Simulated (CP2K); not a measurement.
Consider propanoic acid at its PBE geometry (Å).

```xyz
11

C    -1.2876    0.4571    0.1788
C    -0.2418   -0.3431   -0.6183
C     1.0407   -0.5021    0.1605
O     1.8172    0.6354    0.0956
O     1.3742   -1.4854    0.8024
H    -1.5127   -0.0359    1.1336
H    -2.2211    0.5338   -0.3931
H    -0.9306    1.4730    0.3897
H    -0.0226    0.1669   -1.5661
H    -0.6147   -1.3498   -0.8396
H     2.5990    0.4501    0.6566
```

Method: CP2K XAS_TDP, all-electron GAPW, PBEh(45%), aug-cc-pVDZ, TDA, GW2X-corrected core level, no relativity.

**Question.** Where do the O K-edge lines lie, and how strong are they?

Leading lines: O4 536.10 eV and O5 532.41 eV. The leading line of an atom is its first one with 35 % of the strongest within 2.5 eV of its lowest line over the strength cut. Core ionisation energies at this level: O4 539.74 and O5 537.91 eV.

The first six lines of each atom with a strength over 0.0015:

| atom | energy (eV) | states | strength, one atom | above the computed threshold |
| --- | --- | --- | --- | --- |
| O4 (bonded to C and H) | 536.10 | 1 | 0.0159 |  |
|  | 536.61 | 1 | 0.0195 |  |
|  | 538.43 | 1 | 0.0075 |  |
|  | 538.87 | 1 | 0.0015 |  |
|  | 539.10 | 1 | 0.0075 |  |
|  | 539.36 | 1 | 0.0112 |  |
| O5 (bonded to C) | 532.41 | 1 | 0.0394 |  |
|  | 536.04 | 1 | 0.0016 |  |
|  | 536.89 | 1 | 0.0027 |  |
|  | 537.79 | 1 | 0.0015 |  |
|  | 538.48 | 1 | 0.0027 | yes |
|  | 539.04 | 1 | 0.0040 | yes |

Lines are vertical, at one geometry, with no vibrational structure. GW2X ionisation energies and lines can be off by 1 to 2 eV either way, and a good line position may hide errors that cancel. These values hold no scalar relativity, about 0.4 eV for O 1s. Rydberg lines, and the discretised continuum above threshold, depend on the basis and the box.

Run time: 22 s on 2 threads of Arm Neoverse V2, shared host (CP2K, core-level spectrum, PBEh(45%), all-electron, C3H6O2, 11 atoms, basis aug-cc-pVDZ).

[Banner, clock and machine lines of the logs are left out without a mark of their own.]

[Logs are printed without paths, hosts, clocks, repeated set-up lines and the standing remarks that a program may print on its own settings, such as how far it seeks lower states.]

[Hosts, paths, dates, database ids (printed as entryN), source tags and the programs' standing remarks are cut or masked in the printed files.]
